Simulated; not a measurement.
# Simulated STM of Pd(100)-(2x1)-Br, hollow site, part 3 of 3

What would an STM show on Pd(100)-(2x1)-Br, hollow site at several biases?

Plane-wave DFT, PBE, built-in PAW (the session's first sound run).

So far, work function, upper face (eV): step 2 (relaxing the slab) 4.93; step 3 (images and spectra) 5.01.

## 4. The same run with other settings

Level of this step: plane-wave DFT, PBE, built-in PAW; Tersoff-Hamann images.

A run with a changed input: it repeats the earlier run that gave the images with kpoints.mp_grid.grid from [12, 22, 1] to [3, 6, 1]; its output block differs too.

input.yaml reads:

```yaml
crystal:
  lattice:
    - [5.5012907576, 0.0, 0.0]
    - [0.0, 2.7506453788, 0.0]
    - [0.0, 0.0, 24.6220083939]
  atoms:
    - { symbol: Pd, position: [0.25, 0.5, 0.3452196045] }
    - { symbol: Pd, position: [0.75, 0.5, 0.3452196045] }
    - { symbol: Pd, position: [0.0, 0.0, 0.4242139728] }
    - { symbol: Pd, position: [0.5, 0.0, 0.4242139728] }
    - { symbol: Pd, position: [0.25, 0.5, 0.5048855552] }
    - { symbol: Pd, position: [0.75, 0.5, 0.5064816919] }
    - { symbol: Pd, position: [-0.0036532903, 0.0, 0.5876113228] }
    - { symbol: Pd, position: [0.5036532903, 0.0, 0.5876113228] }
    - { symbol: Br, position: [0.25, 0.5, 0.6692771794] }
kpoints:
  mp_grid: { grid: [3, 6, 1] }
hamiltonian:
  xc: pbe
scf:
  occupations: { method: fermi_dirac, width: 0.05 }
  convergence: { dr2_threshold: 1.0e-09 }
  n_extra_bands: 20
efield:
  axis: 3
  dipole_correction: true
  ramp_position: 0.97
  ramp_width: 0.06
output:
  band_densities: [{ e_range: [-1.0, 0] }, { e_range: [0, 1.0] }]
  write_potential: true
  write_density: true
  volumetric_format: npy
```

Started as:

```
dft run input.yaml --threads 4 --pin off --max-ram 6144MiB --backend cpu --events-out ev --progress --plain --runs-dir out
```

Numbers of over 12 decimals in the logs are rounded to 6 here.

The program printed:

```text
[...]
Crystal: 9 atoms, lattice volume = 372.583 Å³
Basis set: ecut = 420 eV, 7285 PW (Γ)
Bands: 96, of which v1, the nominal top of the filled ones, is band 76 counted from 1 (75 counted from 0)
Symmetry: 4 space group operations
[...]
k-points: 8 of 18
[...]
SCF iter   1: F=—  HF=-58563.832778 eV  |F-HF|=—  |Δ(HF+E_count)|=         —  Δρ=9.24e-3  dr2=1.48e0  ethr=1.77e-3  p=0.017 e·Å  D=8.34e-3 V/Å  ΔV_dip=-0.21 eV  dr2_dipole=1.66e-3  V_vac-E_F(+/−)=4.65/4.86 eV  ⟨swp⟩=8.4  Hψ=3697  notcnv=0  defer=59
[...]
SCF iter  16: F=-58563.757661 eV  HF=-58563.757661 eV  |F-HF|=7.35e-10  |Δ(HF+E_count)|=  7.93e-10  Δρ=2.53e-7  dr2=7.23e-10  ethr=1.00e-12  p=0.001 e·Å  D=5.47e-4 V/Å  ΔV_dip=-0.01 eV  dr2_dipole=5.20e-11  V_vac-E_F(+/−)=5.13/5.14 eV  ⟨swp⟩=15.9  Hψ=3352  notcnv=0
SCF 1 converged in 16 iterations: F = -58563.757661 eV  dr2 = 7.23e-10
[...]
SCF converged after 16 iterations
Free energy (F): -58563.757661 eV
[...]
Internal energy: -58563.570907 eV  (E = F + TS)
E sigma→0 (E₀):  -58563.664284 eV
Entropy (-TS):   -0.186754 eV (-20.750 meV/atom)
Fermi energy:    3.484890 eV
Dipole field:    D = 0.000540 V/Å  (p = 0.001111 e·Å, saw-weighted, corrected)
Work function:   Φ+ = 5.1275 eV   Φ− = 5.1408 eV
[...]
--- Band table (eV; the first three rows and the last of 8) ---
  k-point 0: bands = [... 72 lower, 3.2447, 3.3247, 3.3515, 3.4952, 3.5288, 3.5731, 4.8793, 5.1548, ... 16 higher]
  k-point 1: bands = [... 72 lower, 3.1395, 3.1877, 3.3717, 3.4868, 3.5108, 3.6070, 4.2724, 6.0061, ... 16 higher]
  k-point 2: bands = [... 72 lower, 3.3561, 3.4352, 3.4820, 3.5665, 3.5768, 3.7055, 5.6010, 7.3871, ... 16 higher]
  k-point 7: bands = [... 72 lower, 3.4766, 3.5059, 3.5625, 3.6806, 6.3636, 6.4995, 6.8373, 7.2909, ... 16 higher]
--- Band densities, each state counted as filled ---
  window                                       electrons  max residual (eV)  cut levels
  e_range: [-1, 0]                             20.111111             3.3e-6           0
  e_range: [0, 1]                               5.222222             1.8e-4           0
```

Elapsed: 4 s, on 4 threads of AMD EPYC 9R45 (Zen 5), shared host; peak memory 1.1 GiB; 14 s of CPU time.

```tsv
quantity	this run	earlier run	difference
work function, upper face (eV)	5.127	5.015	0.11
dipole along the normal (e·Å)	0.001111	0.009254	-0.0081
decay constant at -1 V (Å⁻¹)	1.327	1.344	-0.017
corrugation at -1 V, setpoint from 3 Å (Å)	1.206	1.265	-0.059
decay constant at +1 V (Å⁻¹)	1.199	1.182	0.017
corrugation at +1 V, setpoint from 3 Å (Å)	1.511	1.415	0.096
```

What moves beyond 0.01 in its unit (for the dipole 0.5 % and 5e-5 e·Å, for corrugations under 0.1 Å a tenth of their size): dipole along the normal (-0.00814 e·Å), work function, upper face (+0.113 eV), corrugation at +1 V, setpoint from 3 Å (+0.0959 Å), corrugation at -1 V, setpoint from 3 Å (-0.0591 Å) and decay constant at +1 V (+0.0174 Å⁻¹), among others.

The change shows in the results, which are not taken further.

## 5. Varying the input

This step: plane-wave DFT, PBE, built-in PAW; Tersoff-Hamann images, but for the change named below.

Another changed input: it repeats the earlier run that gave the images with hamiltonian.xc from pbe to lda, basis.xc_grid to 2 and accuracy to medium; its output block differs too.

input.yaml: that of step 4 with these lines changed.

```diff
@@ -16,5 +16,5 @@
 kpoints:
-  mp_grid: { grid: [3, 6, 1] }
+  mp_grid: { grid: [12, 22, 1] }
 hamiltonian:
-  xc: pbe
+  xc: lda
 scf:
@@ -33 +33,4 @@
   volumetric_format: npy
+basis:
+  xc_grid: 2
+accuracy: medium
```

The program printed:

```text
[...]
Crystal: 9 atoms, lattice volume = 372.583 Å³
Basis set: ecut = 420 eV, 7285 PW (Γ), exchange–correlation on 80×40×360 points (8 copies of the dense FFT grid, shifted against one another)
Bands: 96, of which v1, the nominal top of the filled ones, is band 76 counted from 1 (75 counted from 0)
Symmetry: 4 space group operations
[...]
k-points: 84 of 264
[...]
SCF iter   1: F=—  HF=-57447.390750 eV  |F-HF|=—  |Δ(HF+E_count)|=         —  Δρ=1.26e-2  dr2=1.87e0  ethr=1.77e-3  p=0.017 e·Å  D=8.34e-3 V/Å  ΔV_dip=-0.21 eV  dr2_dipole=9.48e-3  V_vac-E_F(+/−)=4.83/5.04 eV  ⟨swp⟩=8.6  Hψ=39826  notcnv=0  defer=500
[...]
SCF iter  20: F=-57447.253422 eV  HF=-57447.253422 eV  |F-HF|=6.04e-10  |Δ(HF+E_count)|=   6.13e-9  Δρ=2.63e-7  dr2=5.62e-10  ethr=1.00e-12  p=0.022 e·Å  D=1.05e-2 V/Å  ΔV_dip=-0.26 eV  dr2_dipole=3.90e-14  V_vac-E_F(+/−)=5.28/5.54 eV  ⟨swp⟩=4.4  Hψ=23592  notcnv=0
SCF 1 converged in 20 iterations: F = -57447.253422 eV  dr2 = 5.62e-10
[...]
SCF converged after 20 iterations
an eigenvalue changed by more than its tolerance at an iteration that met the thresholds in force, so the SCF went on 2 times, its first undamped step at iteration 17: the last check found none over its tolerance
Free energy (F): -57447.253422 eV
[...]
Internal energy: -57447.085791 eV  (E = F + TS)
E sigma→0 (E₀):  -57447.169607 eV
Entropy (-TS):   -0.167631 eV (-18.626 meV/atom)
Fermi energy:    3.197074 eV
Dipole field:    D = 0.010495 V/Å  (p = 0.021610 e·Å, saw-weighted, corrected)
Work function:   Φ+ = 5.2846 eV   Φ− = 5.5431 eV
[...]
--- Band table (eV; the first three rows and the last of 84) ---
  k-point 0: bands = [... 72 lower, 2.9448, 3.0504, 3.0688, 3.2086, 3.2382, 3.2853, 4.4822, 4.6401, ... 16 higher]
  k-point 1: bands = [... 72 lower, 2.9933, 3.0188, 3.0719, 3.1832, 3.2296, 3.3047, 4.3686, 4.6302, ... 16 higher]
  k-point 2: bands = [... 72 lower, 2.8919, 2.9694, 3.1178, 3.1634, 3.3286, 3.4085, 3.7562, 4.9442, ... 16 higher]
  k-point 83: bands = [... 72 lower, 3.1646, 3.2245, 3.2486, 3.3081, 6.4783, 6.5034, 6.5898, 6.7113, ... 16 higher]
--- Band densities, each state counted as filled ---
  window                                       electrons  max residual (eV)  cut levels
  e_range: [-1, 0]                             20.022727             2.4e-6           0
  e_range: [0, 1]                               5.333333             4.9e-4           0
```

It took 50 s on 4 threads; peak memory 3.1 GiB.

Numbers from this step:

| Property | Result |
| --- | --- |
| energy at zero smearing | -57447.1696 eV |
| work function, upper face | 5.285 eV |
| work function, lower face | 5.543 eV |
| dipole along the normal | 0.02161 e·Å |
| decay constant at -1 V | 1.378 Å⁻¹ |
| decay constant at +1 V | 1.223 Å⁻¹ |
| step between the vacuum levels | -0.2584 eV |

Tip height over the top atom over a1 and a2. Constant current at the density 4.664e-05 e/Å^3, sample bias -1 V.

Ten even steps from '_' (2.06 Å) to '@' (3.29 Å):
```
**##%%%%@@@@@@%%%%##**++==::______::==++
**##%%%%@@@@@@%%%%##**++==::______::==++
**##%%@@@@@@@@@@%%##**++==::______::==++
####%%@@@@@@@@@@%%####++==::..__..::==++
##%%%%@@@@@@@@@@%%%%##**==::..__..::==**
##%%%%@@@@@@@@@@%%%%##**==--..__..--==**
##%%@@@@@@@@@@@@@@%%##**==--..__..--==**
##%%@@@@@@@@@@@@@@%%##**++--......--++**
##%%@@@@@@@@@@@@@@%%##**++--......--++**
##%%@@@@@@@@@@@@@@%%##**++--......--++**
##%%@@@@@@@@@@@@@@%%##**++--......--++**
##%%@@@@@@@@@@@@@@%%##**++--......--++**
##%%@@@@@@@@@@@@@@%%##**==--..__..--==**
##%%%%@@@@@@@@@@%%%%##**==--..__..--==**
##%%%%@@@@@@@@@@%%%%##**==::..__..::==**
####%%@@@@@@@@@@%%####++==::..__..::==++
**##%%@@@@@@@@@@%%##**++==::______::==++
**##%%%%@@@@@@%%%%##**++==::______::==++
**##%%%%@@@@@@%%%%##**++==::______::==++
**##%%%%@@@@@@%%%%##**++--::______::--++
```
Columns: a1 from 0 to 0.95; rows upwards: a2 from 0 to 0.95.

Tip height over the top atom over a1 and a2. Constant current at the density 4.421e-05 e/Å^3, sample bias +1 V.

Ten even steps from '0' (1.94 Å) to '9' (3.32 Å):
```
67889998876542000245
67899999876542000245
77899999877542000245
78899999887542101245
78899999887642101246
78899999887643101346
78999999987643101346
78999999987643101346
78999999987653101356
78999999987653101356
78999999987653101356
78999999987643101346
78999999987643101346
78899999887643101346
78899999887642101246
78899999887542101245
77899999877542000245
67899999876542000245
67889998876542000245
67889998876542000245
```
Columns: a1 from 0 to 0.95; rows upwards: a2 from 0 to 0.95.

```tsv
quantity	this run	earlier run	difference
work function, upper face (eV)	5.285	5.015	0.27
work function, lower face (eV)	5.543	5.125	0.42
dipole along the normal (e·Å)	0.02161	0.009254	0.012
decay constant at -1 V (Å⁻¹)	1.378	1.344	0.034
corrugation at -1 V, setpoint from 3 Å (Å)	1.238	1.265	-0.026
decay constant at +1 V (Å⁻¹)	1.223	1.182	0.041
corrugation at +1 V, setpoint from 3 Å (Å)	1.381	1.415	-0.034
```

What moves beyond 0.01 in its unit (for the dipole 0.5 % and 5e-5 e·Å, for corrugations under 0.1 Å a tenth of their size): dipole along the normal (+0.0124 e·Å), work function, lower face (+0.418 eV), work function, upper face (+0.27 eV), decay constant at +1 V (+0.041 Å⁻¹) and corrugation at +1 V, setpoint from 3 Å (-0.0341 Å), among others.

## 6. Results

| Property | Result |
| --- | --- |
| work function | 5.01 eV |
| filled states, sample bias -0.3 V, setpoint the mean density at 3 Å | corrugation 1.6 Å, highest over Br |
| filled states, sample bias -0.3 V, setpoint the mean density at 5 Å | corrugation 0.55 Å, highest over Br |
| filled states, sample bias -1 V, setpoint the mean density at 3 Å | corrugation 1.3 Å, highest over Br |
| filled states, sample bias -1 V, setpoint the mean density at 5 Å | corrugation 0.53 Å, highest over Br |
| filled states, sample bias -2 V, setpoint the mean density at 3 Å | corrugation 1.3 Å, highest over Br |
| filled states, sample bias -2 V, setpoint the mean density at 5 Å | corrugation 0.55 Å, highest over Br |
| empty states, sample bias +0.3 V, setpoint the mean density at 3 Å | corrugation 1.5 Å, highest over Br |
| empty states, sample bias +0.3 V, setpoint the mean density at 5 Å | corrugation 0.56 Å, highest over Br |
| empty states, sample bias +1 V, setpoint the mean density at 3 Å | corrugation 1.4 Å, highest over Br |
| empty states, sample bias +1 V, setpoint the mean density at 5 Å | corrugation 0.55 Å, highest over Br |
| empty states, sample bias +2 V, setpoint the mean density at 3 Å | corrugation 1.2 Å, highest over Br |
| empty states, sample bias +2 V, setpoint the mean density at 5 Å | corrugation 0.53 Å, highest over Br |

**Reading.** The bright spots lie over Br in the filled states and over Br in the empty states, with corrugations from 0.53 to 1.6 Å. Between 3 and 5 Å the density falls as exp(−2κz) with κ from 1.11 to 1.37 Å⁻¹, so the current drops by a factor of 9.1 to 15 per ångström. The Tersoff-Hamann model takes an s-wave tip and leaves out forces between tip and sample. The in-plane cell was held at the value typed in, not relaxed. Spin-orbit coupling is left out, which matters for the bands of elements this heavy.

[Logs are printed without paths, hosts, clocks, repeated set-up lines and the standing remarks that a program may print on its own settings, such as how far it seeks lower states.]

[Hosts, paths, dates, database ids (printed as entryN), source tags and the programs' standing remarks are cut or masked in the printed files.]
